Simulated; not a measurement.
# What other settings do to the phonons of TiSi (model cell, started as NiAs type)

Wanted: the effect of changed and faulty phonon settings on TiSi (model cell, started as NiAs type).

Program: an electronic-structure code. Level of theory: DFT PBEsol, scalar-relativistic, plane waves, PAW. Results are calculated unless marked as measured.

Report form: the programs' logs are mostly left out.

The structure was built from a prototype and need not be the compound's stable phase.

### Step 1. Set-up

The structure is hexagonal, space group P6_3/mmc (No. 194). The conventional cell has a = 3.419 Å, b = 3.419 Å, c = 6.497 Å, α = 90.00°, β = 90.00°, γ = 120.00°. Nearest to Ti lie 6 Si at 2.56 Å. Nearest to Si lie 6 Ti at 2.56 Å. Farther neighbours are not listed.

### Step 2. Response at finite wavevector

The cell comes from relaxations at this level that are not shown. The mesh has a single point along some directions, so zone-edge points there are not solved. Linear response on a 3×3×1 q mesh gives force constants as far as a supercell of that size would.

Input file input.yaml:

```yaml
crystal:
  lattice:
    - [3.4189382835, 0.0, 0.0]
    - [-1.7094691418, 2.9608874074, 0.0]
    - [0.0, 0.0, 6.497065963]
  atoms:
    - { symbol: Ti, position: [0.0, 0.0, 0.0] }
    - { symbol: Ti, position: [0.0, 0.0, 0.5] }
    - { symbol: Si, position: [0.3333333333, 0.6666666667, 0.25] }
    - { symbol: Si, position: [0.6666666667, 0.3333333333, 0.75] }
kpoints:
  mp_grid: { grid: [12, 12, 6] }
hamiltonian:
  xc: pbesol
scf:
  occupations: { method: methfessel_paxton, width: 0.15 }
output:
  eigenvalues: true
phonons:
  method: dfpt
  qmesh: [3, 3, 1]
  temperatures: { t_max: 1000, t_step: 50 }
  qpath:
    path:
      - [[0.0, 0.0, 0.0], [0.5, 0.0, 0.0], [0.33333333, 0.33333333, 0.0], [0.0, 0.0, 0.0], [0.0, 0.0, 0.5], [0.5, 0.0, 0.5], [0.33333333, 0.33333333, 0.5], [0.0, 0.0, 0.5]]
      - [[0.5, 0.0, 0.5], [0.5, 0.0, 0.0]]
      - [[0.33333333, 0.33333333, 0.5], [0.33333333, 0.33333333, 0.0]]
    npoints: 10
```

The run is started by

```bash
> dft run input.yaml --threads 4 --pin off --max-ram 7168MiB --backend cpu --events-out ev --progress --plain --runs-dir out
```

Wall time 2.5 min (4 threads of Arm Neoverse V1, shared host); peak memory 1.8 GiB.

This step gave:

```yaml
volume_per_atom: 16.44 Å³
gap_on_the_k_mesh: 0 eV
sum_rule_residual_before_enforcement: 1.22e-5 eV/Å²
point_group: 6/mmm
highest_optical_mode_at_the_zone_centre_no_lo_to_term: 434.9 cm⁻¹
lowest_optical_zone_centre_mode: 223.5 cm⁻¹
lowest_mode_on_the_q_mesh_acoustic_modes_at_gamma_apart: 58.68 cm⁻¹
highest_frequency_at_a_solved_wavevector_no_lo_to_term_at_gamma: 434.9 cm⁻¹
```

Frequencies (cm⁻¹) solved at each irreducible wavevector; negative means imaginary. Frequencies by wavevector, by row:

```csv
q in reciprocal lattice units,star,mode 1,mode 2,mode 3,mode 4,mode 10,mode 11,mode 12
0 0 0,1,0,0,0,223.5,318.8,357.8,434.9
0 0.3333 0,6,91.1,106.1,162.6,212.5,340.8,366.6,413.3
0.3333 0.3333 0,2,58.7,153.1,153.1,196.6,342.5,375.8,375.8
```

Symmetry leaves 3 wavevectors to solve. The lowest mode among them, the acoustic zeros apart, lies at q = (0.333, 0.333, 0) and is real, 58.7 cm⁻¹.

### Step 3. Test: cold smearing 0.2 eV

The change under test: cold smearing 0.2 eV. Smearing changes how the states near the Fermi level or the gap screen a displacement. Against the base run the input also has a 2×2×1 q mesh.

input.yaml: that of step 2 with these lines changed.

```diff
@@ -15,3 +15,3 @@
 scf:
-  occupations: { method: methfessel_paxton, width: 0.15 }
+  occupations: { method: cold, width: 0.2 }
 output:
@@ -20,3 +20,3 @@
   method: dfpt
-  qmesh: [3, 3, 1]
+  qmesh: [2, 2, 1]
   temperatures: { t_max: 1000, t_step: 50 }
```

Elapsed: 78 s, on 4 threads; peak memory 1.2 GiB; 5 min of CPU time.

This step gave:

```yaml
sum_rule_residual_before_enforcement: 2.20e-5 eV/Å²
highest_optical_mode_at_the_zone_centre_no_lo_to_term: 435.6 cm⁻¹
lowest_optical_zone_centre_mode: 228.0 cm⁻¹
lowest_mode_on_the_q_mesh_acoustic_modes_at_gamma_apart: 41.59 cm⁻¹
highest_frequency_at_a_solved_wavevector_no_lo_to_term_at_gamma: 435.6 cm⁻¹
```

Frequencies (cm⁻¹) solved at each irreducible wavevector; negative means imaginary. Frequencies by wavevector, by row:

```csv
q in reciprocal lattice units,star,mode 1,mode 2,mode 3,mode 4,mode 10,mode 11,mode 12
0 0 0,1,0,0,0,228,318.9,358.2,435.6
0 -0.5 0,3,41.6,110.9,160.5,218.3,334.7,353.5,424
```

Patterns of degenerate modes are one choice out of their space. Modes at Γ, with each element's share of the kinetic energy:

```csv
mode,frequency (cm⁻¹),symmetry,Ti %,Si %
1,0.0,acoustic,63,37
2,0.0,acoustic,63,37
3,0.0,acoustic,63,37
4,228.0,E2u,100,0
5,228.0,E2u,100,0
6,251.2,B2u,100,0
7,256.3,E2g,0,100
8,256.3,E2g,0,100
9,318.9,E1u,37,63
10,318.9,E1u,37,63
11,358.2,B1g,0,100
12,435.6,A2u,37,63
```

Displacements in mode 4 (228.0 cm⁻¹), the largest set to 1:
```
Ti1  1.00 -0.92  0.00
Ti2 -1.00  0.92  0.00
Si3  0.00  0.00  0.00
Si4  0.00  0.00  0.00
```

Displacements in mode 9 (318.9 cm⁻¹), the largest set to 1:
```
Ti1  0.18 -0.59  0.00
Ti2  0.18 -0.59  0.00
Si3 -0.30  1.00  0.00
Si4 -0.30  1.00  0.00
```

With cold smearing 0.2 eV the modes at Γ move by up to 4.5 cm⁻¹.

### Step 4. Test: fixed occupations

The change under test: fixed occupations. Fixed occupations suit insulators. Against the base run the input also has a 2×2×1 q mesh and a cap on SCF iterations.

input.yaml: that of step 3 with these lines changed.

```diff
@@ -15,3 +15,4 @@
 scf:
-  occupations: { method: cold, width: 0.2 }
+  occupations: { method: fixed }
+  max_iter: 100
 output:
```

It took 25 s on 4 threads; peak memory 0.95 GiB.

The run ended with an error after its SCF cycle had converged; no result of it is taken.

The fault put into the input: fixed occupations on a metal.

### Step 5. Summary of results

```json
{
  "highest optical mode at the zone centre (no LO-TO term), base": "435 cm⁻¹",
  "lowest optical zone-centre mode, base": "224 cm⁻¹",
  "highest optical mode at the zone centre (no LO-TO term), cold smearing 0.2 eV": "436 cm⁻¹",
  "lowest optical zone-centre mode, cold smearing 0.2 eV": "228 cm⁻¹"
}
```

With cold smearing 0.2 eV the modes at Γ move by up to 4.5 cm⁻¹. With fixed occupations the run ended with an error: fixed occupations on a metal. The q mesh is too sparse to interpolate, so only the solved wavevectors are given. With no gap, or one that is small against the smearing, the frequencies hang on the k mesh and the smearing, most of all near Kohn anomalies. The starting cell was built on a prototype and not taken from a measurement, so the phase need not exist. These are harmonic frequencies at zero temperature: anharmonic shifts, linewidths and thermal expansion are left out.

[Logs are printed without paths, hosts, clocks, repeated set-up lines and the standing remarks that a program may print on its own settings, such as how far it seeks lower states.]

[Hosts, paths, dates, database ids (printed as entryN), source tags and the programs' standing remarks are cut or masked in the printed files.]
